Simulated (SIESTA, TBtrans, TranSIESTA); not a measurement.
# 2 layers of Pd in Cu(100), on the host's in-plane sites (relaxed at zero bias, lead layers held): electron transport, part 3 of 4

Aim: how much does the transmission of 2 layers of Pd in Cu(100), on the host's in-plane sites (relaxed at zero bias, lead layers held) hang on the level of theory, and what does each level cost? The current runs along the third cell vector; the first and last atoms are layers of the leads.

SIESTA 5.4.2, TranSIESTA 5.4.2 and TBtrans 5.4.2; PBE, numerical atomic orbitals (DZP), PseudoDojo norm-conserving files converted to PSML; other levels are named step by step (the session's first sound run).

So far, transmission at the Fermi level: step 6 (transmission at zero bias) 0.603. Also open channels of the lead: step 6 0.892.

In doubt: a PseudoDojo file used here is known to give poor structures and forces (steps 8, 11, 12), which bears on pressures, cells, forces and phonons.

**8. T(E) at 0 V**

This step: PBE, numerical atomic orbitals (SZP), PseudoDojo norm-conserving files converted to PSML; Hamiltonian of the periodic cell between leads' self-energies (TBtrans 5.4.2).

TBT.fdf reads:

```
TS.Voltage 0 eV
TBT.HS DEV.TSHS
%block TBT.k
  20 0 0 0.0
  0 20 0 0.0
  0 0 1 0.0
%endblock TBT.k
%block TBT.Contour.line
  from -0.62 eV to 0.62 eV
  delta 0.04 eV
  method mid-rule
%endblock TBT.Contour.line
TBT.T.Bulk true
TBT.DOS.Gf true
TBT.T.Eig 0
TBT.Elecs.Eta 0.0001 eV
%include DEV.fdf
```

On the command line:

```console
$ OMP_NUM_THREADS=1 mpirun -n 4 tbtrans TBT.fdf > szp.tbt0.out
```

The program printed:

```text
[set-up: chosen lines alone; mixer, timer, moment and ruler lines and repeats of a warning are left out throughout]
                           *  WELCOME TO TBtrans  *
reinit: Reading from file TBT.fdf
reinit: System Label: DEV
tbt: Number of transport k-points = 202
tbt: Electronic temperature (reference)             =  300.0000 K
tbt: No applied bias
tbt:           >> Electrodes <<
tbt: >> Left
tbt:   Chemical shift                               =    0.000000 eV
tbt:   Electronic temperature                       =  300.000000 K
[...]
tbt:   Chemical shift                               =    0.000000 eV
tbt:   Electronic temperature                       =  300.000000 K
tbt:   Electrode self-energy imaginary Eta          =  0.1000E-03 eV
ts:              >> TBtrans contour <<
 Left principal cell is perfect!
 Right principal cell is perfect!
Region (6): [A]-device
  [ 5 -- 10 ]
  [ 1 -- 4 ]
  [ 5 -- 8 ]
  [ 11 -- 14 ]
  [ 7 -- 10 ]
Region (3): [TRI] device region
tbt: [memory] sum of electrode and sparse: 3.362 MB
tbt: Estimated file size of DEV.TBT.nc: 4.430 MB
[...]
Currents (ensure entire Fermi function window):
Left -> Right, V [V] / I [A]:  0.00000     V /  0.00000     A
Left -> Right, V [V] / P [W]:  0.00000     V /  0.00000     W
```

It took 26 s on 4 MPI ranks of Arm Neoverse V2, shared host; peak memory 0.21 GiB.

One spin. Table of transmission by energy, zero at the Fermi level:

energy (eV), transmission and a bar from the least value:
```
   -0.600      0.413 
   -0.560      0.435 ####
   -0.480      0.455 #######
   -0.440      0.453 #######
   -0.360      0.514 ##################
   -0.320      0.535 #####################
   -0.240      0.569 ###########################
   -0.200      0.572 ############################
   -0.160      0.583 ##############################
   -0.080      0.585 ##############################
   -0.040      0.585 ##############################
    0.000      0.583 ##############################
    0.040      0.581 #############################
    0.080      0.579 #############################
    0.160      0.573 ############################
    0.200      0.566 ###########################
    0.240      0.553 ########################
    0.320      0.531 #####################
    0.360      0.524 ###################
    0.440      0.513 #################
    0.480      0.513 ##################
    0.560      0.506 ################
    0.600      0.511 #################
```

The conductance is 0.583 G0, 3.2 % under that of the case periodic cell. The layers next to the electrodes carry up to 3.1 times the density of states of their neighbours, as a mean over the energy window, which a clean join to the bulk electrodes would not give, so these densities of states aren't the junction's own. In two junctions of this kind that were run again with their own Hamiltonian in the electrode layers, the excess vanished and the conductance moved by 4 and 5 % (one of them with a smaller broadening too); single k-points can move more. Per area that is a resistance of 0.00147 Ω µm², or 0.524 fΩ m² once the contact resistance of the lead's 0.9071 channels (thermal mean) is taken off.

**9. Self-consistent junction, 0 V, case functional LDA, periodic cell**

This step: LDA, numerical atomic orbitals (DZP), PseudoDojo norm-conserving files converted to PSML; periodic run of the junction (SIESTA 5.4.2).

Changed here: functional LDA, periodic cell. The functional moves the levels of the channel against the Fermi level. The electrode was run again at this level first.

DEV.fdf reads:

```
SystemLabel DEV
NumberOfAtoms 14
NumberOfSpecies 2
%block ChemicalSpeciesLabel
  1 29 Cu
  2 46 Pd
%endblock ChemicalSpeciesLabel
LatticeConstant 1.0 Ang
%block LatticeVectors
  2.573869 0.000000 0.000000
  0.000000 2.573869 0.000000
  0.000000 0.000000 26.456214
%endblock LatticeVectors
AtomicCoordinatesFormat Ang
%block AtomicCoordinatesAndAtomicSpecies
  0.000000 0.000000 0.910000 1
  1.286934 1.286934 2.730000 1
  0.000000 0.000000 4.550000 1
  1.286934 1.286934 6.370000 1
  -0.000000 -0.000000 8.259856 1
  1.286934 1.286934 10.146398 1
  -0.000000 -0.000000 12.113715 2
  1.286934 1.286934 14.342470 2
  -0.000000 -0.000000 16.309953 1
  1.286934 1.286934 18.196408 1
  0.000000 0.000000 20.086214 1
  1.286934 1.286934 21.906214 1
  0.000000 0.000000 23.726214 1
  1.286934 1.286934 25.546214 1
%endblock AtomicCoordinatesAndAtomicSpecies
XC.Functional LDA
XC.Authors PW92
PAO.BasisSize DZP
PAO.EnergyShift 0.01 Ry
PAO.SplitNorm 0.15
Mesh.Cutoff 300 Ry
ElectronicTemperature 300 K
Spin non-polarized
MaxSCFIterations 200
SCF.MustConverge true
SCF.DM.Tolerance 0.0001
SCF.H.Tolerance 0.001 eV
SCF.Mixer.Method Pulay
SCF.Mixer.Weight 0.05
SCF.Mixer.History 10
WriteMullikenPop 1
%block kgrid.MonkhorstPack
  10 0 0 0.0
  0 10 0 0.0
  0 0 2 0.0
%endblock kgrid.MonkhorstPack
%block TS.Elecs
  Left
  Right
%endblock TS.Elecs
%block TS.Elec.Left
  HS ELEC.TSHS
  DM-init bulk
  chemical-potential Left
  semi-inf-direction -A3
  electrode-position 1
  bulk true
  Eta 0.0001 eV
  Out-of-core true
  tbt.Out-of-core false
%endblock TS.Elec.Left
%block TS.Elec.Right
  HS ELEC.TSHS
  DM-init bulk
  chemical-potential Right
  semi-inf-direction +A3
  electrode-position end -1
  bulk true
  Eta 0.0001 eV
  Out-of-core true
  tbt.Out-of-core false
%endblock TS.Elec.Right
%block TS.ChemPots
  Left
  Right
%endblock TS.ChemPots
%block TS.ChemPot.Left
  mu V/2
  contour.eq
    begin
      C-Left
      T-Left
    end
%endblock TS.ChemPot.Left
%block TS.Contour.C-Left
  part circle
  from -130.0 eV + V/2 to -10 kT + V/2
  points 40
  method g-legendre
%endblock TS.Contour.C-Left
%block TS.Contour.T-Left
  part tail
  from prev to inf
  points 10
  method g-fermi
%endblock TS.Contour.T-Left
%block TS.ChemPot.Right
  mu -V/2
  contour.eq
    begin
      C-Right
      T-Right
    end
%endblock TS.ChemPot.Right
%block TS.Contour.C-Right
  part circle
  from -130.0 eV - V/2 to -10 kT - V/2
  points 40
  method g-legendre
%endblock TS.Contour.C-Right
%block TS.Contour.T-Right
  part tail
  from prev to inf
  points 10
  method g-fermi
%endblock TS.Contour.T-Right
TS.Elecs.Neglect.Principal true
TS.Contours.Eq.Pole 2.5 eV
%block TS.Contours.nEq
  neq
%endblock TS.Contours.nEq
%block TS.Contour.nEq.neq
  part line
  from -|V|/2 - 5 kT to |V|/2 + 5 kT
  delta 0.02 eV
  method mid-rule
%endblock TS.Contour.nEq.neq
Diag.ParallelOverK true
SaveElectrostaticPotential true
DM.UseSaveDM true
SolutionMethod diagon
TS.HS.Save true
```

On the command line:

```console
$ OMP_NUM_THREADS=1 mpirun -n 4 siesta DEV.fdf > lda.scf0.out
```

The program printed:

```text
[...]
initatomlists: Number of atoms, orbitals, and projectors:     14   266   252
siesta: k-grid: Number of k-points = 116
Attempting to read DM from file... Failed...
InitMesh: MESH = 30 x 30 x 288 = 259200
[...]
iscf     Eharris(eV)        E_KS(eV)     FreeEng(eV)     dDmax    Ef(eV) dHmax(eV)
[...]
scf:   29   -69193.331788   -69193.331830   -69193.348010  0.000144 -2.198490  0.031556
   scf:   30   -69193.331835   -69193.331837   -69193.348021  0.000038 -2.198549  0.004295
   scf:   31   -69193.331840   -69193.331839   -69193.348021  0.000016 -2.198618  0.002157
   scf:   32   -69193.331842   -69193.331841   -69193.348021  0.000023 -2.198593  0.000515
[...]
SCF Convergence by DM+H criterion
max |DM_out - DM_in|         :     0.0000230362
max |H_out - H_in|      (eV) :     0.0005145052
SCF cycle converged after 32 iterations
siesta:         Total =  -69193.331841
siesta:         Fermi =      -2.198593
Job completed
```

Wall time 77 s (4 MPI ranks); peak memory 0.89 GiB.

Counted from each run's Fermi level, the end layer's on-site energies lie 0.049 eV from those of the bulk electrode, a small step on average.

**10. T(E) at 0 V (run 2)**

This step: LDA, numerical atomic orbitals (DZP), PseudoDojo norm-conserving files converted to PSML; Hamiltonian of the periodic cell between leads' self-energies (TBtrans 5.4.2).

TBT.fdf is that of step 8.

On the command line:

```console
$ OMP_NUM_THREADS=1 mpirun -n 4 tbtrans TBT.fdf > lda.tbt0.out
```

The program printed:

```text
[set-up: chosen lines alone; mixer, timer, moment and ruler lines and repeats of a warning are left out throughout]
                           *  WELCOME TO TBtrans  *
reinit: Reading from file TBT.fdf
reinit: System Label: DEV
tbt: Number of transport k-points = 202
tbt: Electronic temperature (reference)             =  300.0000 K
tbt: No applied bias
tbt:           >> Electrodes <<
tbt: >> Left
tbt:   Chemical shift                               =    0.000000 eV
tbt:   Electronic temperature                       =  300.000000 K
[...]
tbt:   Chemical shift                               =    0.000000 eV
tbt:   Electronic temperature                       =  300.000000 K
tbt:   Electrode self-energy imaginary Eta          =  0.1000E-03 eV
ts:              >> TBtrans contour <<
 Left principal cell is perfect!
 Right principal cell is perfect!
Region (6): [A]-device
  [ 5 -- 10 ]
  [ 1 -- 4 ]
  [ 5 -- 8 ]
  [ 11 -- 14 ]
  [ 7 -- 10 ]
Region (3): [TRI] device region
tbt: [memory] sum of electrode and sparse: 5.270 MB
tbt: Estimated file size of DEV.TBT.nc: 6.437 MB
[...]
Currents (ensure entire Fermi function window):
Left -> Right, V [V] / I [A]:  0.00000     V /  0.00000     A
Left -> Right, V [V] / P [W]:  0.00000     V /  0.00000     W
```

Wall time 69 s (4 MPI ranks); peak memory 0.19 GiB.

One spin. Transmission against energy, zero at the Fermi level:

energy (eV), transmission and a bar from the least value:
```
   -0.600      0.442 
   -0.560      0.455 ##
   -0.520      0.447 #
   -0.480      0.454 ##
   -0.440      0.480 ######
   -0.400      0.457 ##
   -0.360      0.510 ##########
   -0.320      0.570 ###################
   -0.280      0.593 #######################
   -0.240      0.597 #######################
   -0.200      0.606 #########################
   -0.160      0.617 ##########################
   -0.120      0.616 ##########################
   -0.080      0.619 ###########################
   -0.040      0.618 ##########################
    0.000      0.618 ##########################
    0.040      0.620 ###########################
    0.080      0.622 ###########################
    0.120      0.621 ###########################
    0.160      0.627 ############################
    0.200      0.627 ############################
    0.240      0.623 ###########################
    0.280      0.620 ###########################
    0.320      0.618 ##########################
    0.360      0.615 ##########################
    0.400      0.630 ############################
    0.440      0.620 ###########################
    0.480      0.630 ############################
    0.520      0.642 ##############################
    0.560      0.642 ##############################
    0.600      0.640 ##############################
```

The conductance is 0.619 G0, 2.8 % over that of the case periodic cell. The layers next to the electrodes carry up to 2.6 times the density of states of their neighbours, as a mean over the energy window, which a clean join to the bulk electrodes would not give, so these densities of states aren't the junction's own. In two junctions of this kind that were run again with their own Hamiltonian in the electrode layers, the excess vanished and the conductance moved by 4 and 5 % (one of them with a smaller broadening too); single k-points can move more. Per area that is a resistance of 0.00138 Ω µm², or 0.429 fΩ m² once the contact resistance of the lead's 0.8971 channels (thermal mean) is taken off.

**11. Self-consistent junction, 0 V**

This step: PBE, numerical atomic orbitals (DZP), PseudoDojo norm-conserving files converted to PSML; periodic run of the junction (SIESTA 5.4.2).

 The transverse mesh named in this case acts in the transmission step alone.

Edit DEV.fdf of step 9 so:

```diff
@@ -30,4 +30,4 @@
 %endblock AtomicCoordinatesAndAtomicSpecies
-XC.Functional LDA
-XC.Authors PW92
+XC.Functional GGA
+XC.Authors PBE
 PAO.BasisSize DZP
```

On the command line:

```console
$ OMP_NUM_THREADS=1 mpirun -n 4 siesta DEV.fdf > dense.scf0.out
```

The program printed:

```text
[...]
initatomlists: Number of atoms, orbitals, and projectors:     14   266   252
siesta: k-grid: Number of k-points = 116
Attempting to read DM from file... Failed...
InitMesh: MESH = 30 x 30 x 288 = 259200
[...]
iscf     Eharris(eV)        E_KS(eV)     FreeEng(eV)     dDmax    Ef(eV) dHmax(eV)
[...]
scf:   29   -69271.660490   -69271.660485   -69271.676908  0.000058 -1.817808  0.006282
   scf:   30   -69271.660492   -69271.660488   -69271.676909  0.000043 -1.817814  0.003539
   scf:   31   -69271.660496   -69271.660492   -69271.676909  0.000060 -1.817768  0.002842
   scf:   32   -69271.660494   -69271.660493   -69271.676909  0.000017 -1.817755  0.000939
[...]
SCF Convergence by DM+H criterion
max |DM_out - DM_in|         :     0.0000166585
max |H_out - H_in|      (eV) :     0.0009393752
SCF cycle converged after 32 iterations
siesta:         Total =  -69271.660493
siesta:         Fermi =      -1.817755
Job completed
```

It took 83 s on 4 MPI ranks; peak memory 0.9 GiB.

Counted from each run's Fermi level, the end layer's on-site energies lie 0.050 eV from those of the bulk electrode, a step that scatters a little.

**12. Transmission at zero bias**

This step: PBE, numerical atomic orbitals (DZP), PseudoDojo norm-conserving files converted to PSML; Hamiltonian of the periodic cell between leads' self-energies (TBtrans 5.4.2).

Edit TBT.fdf of step 10 so:

```diff
@@ -3,4 +3,4 @@
 %block TBT.k
-  20 0 0 0.0
-  0 20 0 0.0
+  40 0 0 0.0
+  0 40 0 0.0
   0 0 1 0.0
```

On the command line:

```console
$ OMP_NUM_THREADS=1 mpirun -n 4 tbtrans TBT.fdf > dense.tbt0.out
```

The program printed:

```text
[set-up: chosen lines alone; mixer, timer, moment and ruler lines and repeats of a warning are left out throughout]
                           *  WELCOME TO TBtrans  *
reinit: Reading from file TBT.fdf
reinit: System Label: DEV
tbt: Number of transport k-points = 802
tbt: Electronic temperature (reference)             =  300.0000 K
tbt: No applied bias
tbt:           >> Electrodes <<
tbt: >> Left
tbt:   Chemical shift                               =    0.000000 eV
tbt:   Electronic temperature                       =  300.000000 K
[...]
tbt:   Electronic temperature                       =  300.000000 K
tbt:   Electrode self-energy imaginary Eta          =  0.1000E-03 eV
ts:              >> TBtrans contour <<
 Left principal cell is perfect!
 Right principal cell is perfect!
Region (6): [A]-device
  [ 5 -- 10 ]
  [ 1 -- 4 ]
  [ 5 -- 8 ]
  [ 11 -- 14 ]
  [ 7 -- 10 ]
Region (3): [TRI] device region
tbt: [memory] sum of electrode and sparse: 5.247 MB
tbt: Estimated file size of DEV.TBT.nc: 25.541 MB
[...]
Currents (ensure entire Fermi function window):
Left -> Right, V [V] / I [A]:  0.00000     V /  0.00000     A
Left -> Right, V [V] / P [W]:  0.00000     V /  0.00000     W
```

Run time: 4.5 min. Hardware: 4 MPI ranks; peak memory 0.24 GiB.

[end of part 3 of 4]

[Logs are printed without paths, hosts, clocks, repeated set-up lines and the standing remarks that a program may print on its own settings, such as how far it seeks lower states.]

[Hosts, paths, dates, database ids (printed as entryN), source tags and the programs' standing remarks are cut or masked in the printed files.]

[The hand estimate by Mott's formula is printed only where it lies within 25 % of the full integral.]
